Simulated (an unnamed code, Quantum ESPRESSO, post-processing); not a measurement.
Records of electronic-structure calculations.

## Ballistic transmission: C6 chain between two C chains

The cell holds 18 atoms: 18 C. Cell: a = 7.500 Å, b = 7.500 Å, c = 23.010 Å, α = 90.0°, β = 90.0°, γ = 90.0°. Regions: left lead, 6 atoms (6 C); channel, 6 atoms (6 C); right lead, 6 atoms (6 C). Vacuum lies along a and b. The structure is stacked along c, and the current runs across the ab planes.

| Quantity | Value |
| --- | --- |
| method | plane-wave DFT, PBE, GBRV ultrasoft pseudopotentials (and 3 further levels or steps) |
| program | Quantum ESPRESSO 7.5, the unnamed code and post-processing |
| settings of one run | cutoff 34 Ry, smearing, Marzari-Vanderbilt smearing, smearing width 0.01 Ry, SCF threshold 1.00e-7 Ry, gbrv-pbe-1.5 potentials, 1×1×3 k-mesh, mpi ranks 2, pools 1, omp threads 1 |
| notes | The geometry is as built, not relaxed, and the leads are short. |
| conductance by pwcond, in doubt | 1.68 G₀ |
| conductance by the unnamed code | 1.75 G₀ |

pwcond (PBE, GBRV ultrasoft) gives 1.68 G₀ and the unnamed code (PAW) 1.75 G₀ a cell at the Fermi level; the pwcond value is in doubt, since its lead loses channels near the Fermi level. No independent third code was run.

Measured cost of this study's runs, whether or not they are used above (PBE, C, 18 atoms), on shared hosts:

| program | run | k-mesh | cutoff | hardware | wall time |
| --- | --- | --- | --- | --- | --- |
| unnamed code | SCF and transmission | 1×1×4 | 420 eV | 2 threads of Arm Neoverse V1 | 27 s |

Each time is that of one step. Some steps read the files of earlier runs, which need not all be listed here.

[Hosts, paths, dates, database ids (printed as entryN), source tags and the programs' standing remarks are cut or masked in the printed files.]

[Maps of the electrostatic potential energy from the unnamed code leave out the sawtooth potential of an applied field or a dipole correction, so their vacuum need not be flat; planar profiles and work functions include it.]
